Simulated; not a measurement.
# Na on Ru(0001): change of the work function, part 4 of 6

How does Na on the hcp site change the work function of Ru(0001) as the layer fills?

Plane-wave DFT, PBE, built-in PAW (the session's first sound run).

So far, work function, upper face (eV): step 2 (the clean slab) 5.03; step 3 (37 atoms, coverage 0.111 ML, cell 3x3) 2.87; step 4 (17 atoms, coverage 0.25 ML, cell 2x2) 1.77.

**6. The slab at 0.25 ML, atoms frozen**

This step: plane-wave DFT, PBE, built-in PAW.

To see where the charge goes, the covered slab, the bare substrate and the adsorbate layer are each run at the same frozen positions and on the same grid.

Input file input.yaml:

```yaml
crystal:
  lattice:
    - [5.4, 0.0, 0.0]
    - [2.7, 4.6765371804, 0.0]
    - [0.0, 0.0, 27.2585486559]
  atoms:
    - { symbol: Ru, position: [0.3333333333, 0.3333333333, 0.3301716505] }
    - { symbol: Ru, position: [0.0, 0.0, 0.4086204347] }
    - { symbol: Ru, position: [0.3333333333, 0.3333333333, 0.4880670604] }
    - { symbol: Ru, position: [0.0, 0.0, 0.5650243069] }
    - { symbol: Ru, position: [0.3333333333, 0.8333333333, 0.3301716505] }
    - { symbol: Ru, position: [0.0, 0.5, 0.4086204347] }
    - { symbol: Ru, position: [0.3327397466, 0.8336301267, 0.487617094] }
    - { symbol: Ru, position: [-0.0037971236, 0.5018985618, 0.5641467663] }
    - { symbol: Ru, position: [0.8333333333, 0.3333333333, 0.3301716505] }
    - { symbol: Ru, position: [0.5, 0.0, 0.4086204347] }
    - { symbol: Ru, position: [0.8336301267, 0.3327397466, 0.487617094] }
    - { symbol: Ru, position: [0.5018985618, -0.0037971236, 0.5641467663] }
    - { symbol: Ru, position: [0.8333333333, 0.8333333333, 0.3301716505] }
    - { symbol: Ru, position: [0.5, 0.5, 0.4086204347] }
    - { symbol: Ru, position: [0.8336301267, 0.8336301267, 0.487617094] }
    - { symbol: Ru, position: [0.5018985618, 0.5018985618, 0.5641467663] }
    - { symbol: Na, position: [0.3333333333, 0.3333333333, 0.6576550363] }
kpoints:
  mp_grid: { grid: [7, 7, 1] }
hamiltonian:
  xc: pbe
scf:
  occupations: { method: fermi_dirac, width: 0.1 }
  convergence: { dr2_threshold: 1.0e-08 }
efield:
  axis: 3
  dipole_correction: true
  ramp_position: 0.97
  ramp_width: 0.06
output:
  write_potential: true
  write_density: true
  volumetric_format: npy
```

Started as:

```
$ dft run input.yaml --threads 8 --pin off --max-ram 12288MiB --backend cpu --events-out ev --progress --plain --runs-dir out
```

Numbers of over 12 decimals in the logs are rounded to 6 here.

The log of the run:

```text
[...]
Crystal: 17 atoms, lattice volume = 688.368 Å³
Basis set: ecut = 420 eV, 13357 PW (Γ)
Bands: 159, of which v1, the nominal top of the filled ones, is band 133 counted from 1 (132 counted from 0)
Symmetry: 6 space group operations
[...]
k-points: 8 of 49 (time reversal used)
[...]
SCF iter   1: F=—  HF=-95538.227268 eV  |F-HF|=—  |Δ(HF+E_count)|=         —  Δρ=7.46e-3  dr2=1.07e0  ethr=1.77e-3  p=0.425 e·Å  D=1.12e-1 V/Å  ΔV_dip=-3.04 eV  dr2_dipole=2.57e-3  V_vac-E_F(+/−)=1.71/4.75 eV  ⟨swp⟩=7.4  Hψ=5026  notcnv=0
[...]
SCF iter  10: F=-95538.207558 eV  HF=-95538.207558 eV  |F-HF|=3.04e-9  |Δ(HF+E_count)|=   3.10e-8  Δρ=5.63e-7  dr2=3.03e-9  ethr=3.77e-12  p=0.458 e·Å  D=1.20e-1 V/Å  ΔV_dip=-3.28 eV  dr2_dipole=1.48e-10  V_vac-E_F(+/−)=1.78/5.06 eV  ⟨swp⟩=5.8  Hψ=3657  notcnv=0
SCF 1 converged in 10 iterations: F = -95538.207558 eV  dr2 = 3.03e-9
[...]
SCF converged after 10 iterations
Free energy (F): -95538.207558 eV
[...]
Internal energy: -95537.566599 eV  (E = F + TS)
E sigma→0 (E₀):  -95537.887079 eV
Entropy (-TS):   -0.640959 eV (-37.703 meV/atom)
Fermi energy:    5.380923 eV
Dipole field:    D = 0.120417 V/Å  (p = 0.458085 e·Å, saw-weighted, corrected)
Work function:   Φ+ = 1.7786 eV   Φ− = 5.0610 eV
[...]
--- Band table (eV; the first three rows and the last of 8) ---
  k-point 0: bands = [... 129 lower, 5.5457, 5.9325, 6.3459, 6.3459, 6.3798, 6.3798, 6.4147, 6.5112, ... 22 higher]
  k-point 1: bands = [... 129 lower, 5.5060, 5.6444, 6.1097, 6.1166, 6.1417, 6.2101, 6.2979, 6.3342, ... 22 higher]
  k-point 2: bands = [... 129 lower, 5.2457, 5.2733, 5.4124, 5.4227, 5.8311, 5.8529, 5.8571, 5.9066, ... 22 higher]
  k-point 7: bands = [... 129 lower, 4.8362, 4.9583, 4.9944, 5.0479, 5.1835, 5.2121, 5.6063, 5.8206, ... 22 higher]
```

The job ended after 9 s (8 threads of Intel Xeon 6975P-C (Granite Rapids), shared host; peak memory 3.9 GiB).

Numbers from this step:

* energy at zero smearing: -95537.8871 eV
* work function, upper face: 1.779 eV
* dipole along the normal: 0.4581 e·Å
* step between the vacuum levels: -3.282 eV

The work function of the upper face is 1.78 eV.

**7. The substrate of the 0.25 ML cell alone**

System of this step: Na/Ru(0001), substrate alone, atoms held. The cell holds 16 atoms: 16 Ru. Its edges and angles: a = 5.400 Å, b = 5.400 Å, c = 27.259 Å, α = 90.0°, β = 90.0°, γ = 60.0°. Vacuum lies along c.

The second part, atoms unmoved.

Changes to input.yaml since step 6:

```diff
@@ -22,3 +22,2 @@
     - { symbol: Ru, position: [0.5018985618, 0.5018985618, 0.5641467663] }
-    - { symbol: Na, position: [0.3333333333, 0.3333333333, 0.6576550363] }
 kpoints:
```

The log of the run:

```text
[...]
Crystal: 16 atoms, lattice volume = 688.368 Å³
Basis set: ecut = 420 eV, 13357 PW (Γ)
Bands: 154, of which v1, the nominal top of the filled ones, is band 128 counted from 1 (127 counted from 0)
Symmetry: 6 space group operations
[...]
k-points: 8 of 49 (time reversal used)
[...]
SCF iter   1: F=—  HF=-94050.906062 eV  |F-HF|=—  |Δ(HF+E_count)|=         —  Δρ=7.09e-3  dr2=1.36e0  ethr=1.77e-3  p=0.015 e·Å  D=3.89e-3 V/Å  ΔV_dip=-0.11 eV  dr2_dipole=8.32e-4  V_vac-E_F(+/−)=4.63/4.74 eV  ⟨swp⟩=8.0  Hψ=5175  notcnv=0
[...]
SCF iter   9: F=-94050.888681 eV  HF=-94050.888681 eV  |F-HF|=1.27e-9  |Δ(HF+E_count)|=   9.39e-9  Δρ=1.12e-6  dr2=9.36e-9  ethr=3.91e-12  p=0.004 e·Å  D=1.10e-3 V/Å  ΔV_dip=-0.03 eV  dr2_dipole=2.71e-11  V_vac-E_F(+/−)=5.05/5.08 eV  ⟨swp⟩=4.2  Hψ=4679  notcnv=0
SCF 1 converged in 9 iterations: F = -94050.888681 eV  dr2 = 9.36e-9
[...]
SCF converged after 9 iterations
Free energy (F): -94050.888681 eV
[...]
Internal energy: -94050.234835 eV  (E = F + TS)
E sigma→0 (E₀):  -94050.561758 eV
Entropy (-TS):   -0.653846 eV (-40.865 meV/atom)
Fermi energy:    4.015920 eV
Dipole field:    D = 0.001098 V/Å  (p = 0.004179 e·Å, saw-weighted, corrected)
Work function:   Φ+ = 5.0468 eV   Φ− = 5.0767 eV
[...]
--- Band table (eV; the first three rows and the last of 8) ---
  k-point 0: bands = [... 124 lower, 4.2044, 4.2079, 4.9980, 4.9980, 5.0805, 5.0805, 5.0871, 5.1582, ... 22 higher]
  k-point 1: bands = [... 124 lower, 4.1434, 4.1455, 4.4164, 4.7816, 4.7828, 4.9125, 4.9884, 5.0073, ... 22 higher]
  k-point 2: bands = [... 124 lower, 3.8817, 3.8914, 3.9122, 4.0488, 4.0945, 4.5686, 4.5688, 4.5908, ... 22 higher]
  k-point 7: bands = [... 124 lower, 3.4170, 3.5907, 3.6658, 3.6719, 3.7188, 3.9607, 3.9684, 4.2461, ... 22 higher]
```

Wall time 8.4 s (8 threads); peak memory 3.7 GiB.

This step gave:

```yaml
energy_at_zero_smearing: -94050.5618 eV
work_function_upper_face: 5.047 eV
work_function_lower_face: 5.077 eV
dipole_along_the_normal: 0.004179 e·Å
step_between_the_vacuum_levels: -0.02994 eV
```

The work function of the upper face is 5.05 eV.

**8. The adsorbate layer of the 0.25 ML cell alone**

System of this step: Na/Ru(0001), adsorbate layer alone, atoms held. The cell holds 1 atom: 1 Na. Its edges and angles: a = 5.400 Å, b = 5.400 Å, c = 27.259 Å, α = 90.0°, β = 90.0°, γ = 60.0°. Vacuum lies along c.

The third part; a free layer of atoms may carry a moment, so spin is on.

input.yaml, the sections that differ from step 7:

```yaml
crystal:
  lattice:
    - [5.4, 0.0, 0.0]
    - [2.7, 4.6765371804, 0.0]
    - [0.0, 0.0, 27.2585486559]
  atoms:
    - { symbol: Na, position: [0.3333333333, 0.3333333333, 0.6576550363], spin: 1.0 }
magnetization:
  spin_polarized: true
# kpoints, hamiltonian, scf, efield, output: as in step 7
```

The log of the run:

```text
[...]
Crystal: 1 atoms, lattice volume = 688.368 Å³
Basis set: ecut = 420 eV, 13357 PW (Γ)
Bands: 9, of which v1, the nominal top of the filled ones, is band 5 counted from 1 (4 counted from 0)
Symmetry: 12 space group operations
k-points: 8 of 49
[...]
Starting moments: Σ|m| = 1 μB on 1 of 1 site
[...]
SCF iter   7: F=—  HF=-1485.640850 eV  |F-HF|=—  |Δ(HF+E_count)|=   6.37e-3  Δρ=2.15e-3 (↑2.14e-3 ↓2.15e-3)  dr2=6.21e-7  dr2_m=2.91e-2  M=0.037 μB ∫|m|=0.040 μB  β_m=0.38  ethr=3.01e-8  p=0.000 e·Å  D=6.00e-7 V/Å  ΔV_dip=-0.00 eV  dr2_dipole=9.13e-15  V_vac-E_F(+/−)=2.85/2.85 eV  ⟨swp⟩=3.4  Hψ=288  notcnv=0
[...]
spin-set hold released at iteration 7 (site moments contracting): the magnetisation degrees of freedom join the quasi-Newton model from the next iteration; the mixer history was flushed
SCF iter   8: F=—  HF=-1485.644358 eV  |F-HF|=—  |Δ(HF+E_count)|=   3.51e-3  Δρ=1.35e-3 (↑1.35e-3 ↓1.35e-3)  dr2=3.19e-7  dr2_m=1.15e-2  M=0.031 μB ∫|m|=0.032 μB  β_m=0.73  ethr=6.90e-9  p=0.000 e·Å  D=6.20e-7 V/Å  ΔV_dip=-0.00 eV  dr2_dipole=2.25e-15  V_vac-E_F(+/−)=2.85/2.85 eV  ⟨swp⟩=3.1  Hψ=301  notcnv=0  κ⁻¹=1.0e0(r=1)
density mixer auto → broyden: no gap read (density of states about μ 0.91 of a free-electron gas's, 10 screened modes)
SCF iter   9: F=—  HF=-1485.647147 eV  |F-HF|=—  |Δ(HF+E_count)|=   2.79e-3  Δρ=2.47e-5 (↑2.47e-5 ↓2.35e-5)  dr2=5.13e-8  dr2_m=3.67e-6  M=0.013 μB ∫|m|=0.013 μB  β_m=0.69  ethr=3.54e-9  p=0.000 e·Å  D=5.92e-7 V/Å  ΔV_dip=-0.00 eV  dr2_dipole=2.28e-14  V_vac-E_F(+/−)=2.86/2.86 eV  ⟨swp⟩=3.1  Hψ=325  notcnv=0  κ⁻¹=5.4e-5(r=2)
[...]
SCF iter  14: F=-1485.647667 eV  HF=-1485.647667 eV  |F-HF|=2.33e-9  |Δ(HF+E_count)|=   1.23e-7  Δρ=3.74e-8 (↑2.90e-8 ↓3.74e-8)  dr2=4.15e-12  dr2_m=5.24e-12  M=0.000 μB ∫|m|=0.000 μB  ethr=1.26e-12  p=0.000 e·Å  D=5.27e-7 V/Å  ΔV_dip=-0.00 eV  dr2_dipole=4.10e-18  V_vac-E_F(+/−)=2.86/2.86 eV  ⟨swp⟩=4.1  Hψ=600  notcnv=0
SCF 1 converged in 14 iterations: F = -1485.647667 eV  dr2 = 4.15e-12
[...]
WARN: the starting moments were not kept: the SCF closed with an absolute magnetisation of 1.0e-5 μB, where they sum to 1 μB in size (1 site). That is at most 0.1 of that sum. Measured as dr2_m measures the in/out step, that magnetisation stands 1.1e-11 eV from none, at or under the dr2_threshold of 1.0e-8 eV: it is no larger than a step whose dr2_m would equal this threshold. The system may hold no moment; this SCF  [...]
[...]
this state was not tested for a lower state beside it, because the mixer in use, unlike msr1, does not test its closes by its own steps (another_mixer; see scf.mixing.algorithm and scf.lower_state_search)
SCF converged after 14 iterations
Magnetization: 0.0000 μB (4.5000 up, 4.5000 down)
Absolute magnetization: 0.0000 μB (∫|ρ↑−ρ↓|, with the PAW one-centre terms)
[...]
Per-site moments (μB) at R_I (Å): [(3.063064657681761e-6, 2.227500)]
Free energy (F): -1485.647667 eV
[...]
Internal energy: -1485.604410 eV  (E = F + TS)
E sigma→0 (E₀):  -1485.626039 eV
Entropy (-TS):   -0.043257 eV (-43.257 meV/atom)
Fermi energy:    -2.542464 eV
Dipole field:    D = 0.000001 V/Å  (p = 0.000002 e·Å, saw-weighted, corrected)
Work function:   Φ+ = 2.8555 eV   Φ− = 2.8555 eV
[...]
--- Band table (eV; the first three rows and the last of 16) ---
[...]
```

Elapsed: 1.7 s, on 8 threads; peak memory 1.1 GiB; 11 s of CPU time.

Numbers from this step:

```yaml
energy_at_zero_smearing: -1485.6260 eV
work_function_upper_face: 2.855 eV
dipole_along_the_normal: 2.01e-6 e·Å
```

At this spacing and smearing the free layer keeps no moment.

**9. Where the charge went at 0.25 ML**

This step: plane-wave DFT, PBE, built-in PAW; density difference on adsorption.

The densities of the parts are taken from that of the whole and averaged over planes; the first moment of what is left gives the step in the potential.

This step gave:

| Property | Result |
| --- | --- |
| largest charge moved | 0.009210 e/Å² |
| potential step from the moved charge | -3.252 eV |

The electron density difference oscillates, so the rows of the table below give means over windows of 1 Å about each position, cut where the curve ends. Its maxima inside the range that stand out by 2 % of the span (Å: e/Å³): 9.1: 2.9e-4, 12.9: 0.00165, 13.6: 0.00134, 15.3: 0.00223, 16.6: 0.0129. Its minima: 12.2: -2.4e-4, 13.3: -0.00256, 15.0: -0.00429, 15.8: -0.00753, 18.9: -0.00484.

Planar mean, whole system less its parts. Table of electron density difference by z; means over each step:

z (Å), electron density difference (e/Å³) and a bar from the least value:
```
        4     0.0000 ##########
        5     0.0000 ##########
        6     0.0000 ##########
        7     0.0000 ##########
        8     0.0001 ##########
        9     0.0000 ##########
       10     0.0000 ##########
       11    -0.0001 ##########
       12    -0.0001 ##########
       13    -0.0002 ##########
       14     0.0003 ###########
       15    -0.0010 ########
       16     0.0013 #############
       17     0.0087 ##############################
       18    -0.0020 ######
       19    -0.0044 
       20    -0.0021 #####
       21    -0.0005 #########
       22    -0.0001 ##########
       23     0.0000 ##########
       24     0.0000 ##########
```

Planar mean, whole system less its parts. The electrons moved below z by z:

```
z (Å)  electrons moved below z (e/Å²)
    4                         -1.6e-7
    5                         -1.5e-6
    6                         -1.0e-5
    7                         -4.9e-5
    8                         -3.1e-5
    9                          1.2e-5
   10                          3.5e-5
   11                         -2.1e-5
   12                         -1.2e-4
   13                          3.7e-4
   14                          5.5e-5
   15                         -8.5e-4
   16                        -0.00316
   17                         0.00696
   18                         0.00859
   19                         0.00446
   20                         0.00115
   21                          2.0e-4
   22                          2.6e-5
   23                          1.9e-6
   24                         -3.2e-7
```

[end of part 4 of 6]

[Logs are printed without paths, hosts, clocks, repeated set-up lines and the standing remarks that a program may print on its own settings, such as how far it seeks lower states.]

[Hosts, paths, dates, database ids (printed as entryN), source tags and the programs' standing remarks are cut or masked in the printed files.]

[Maps of the electrostatic potential energy from the program leave out the sawtooth potential of an applied field or a dipole correction, so their vacuum need not be flat; planar profiles and work functions include it.]
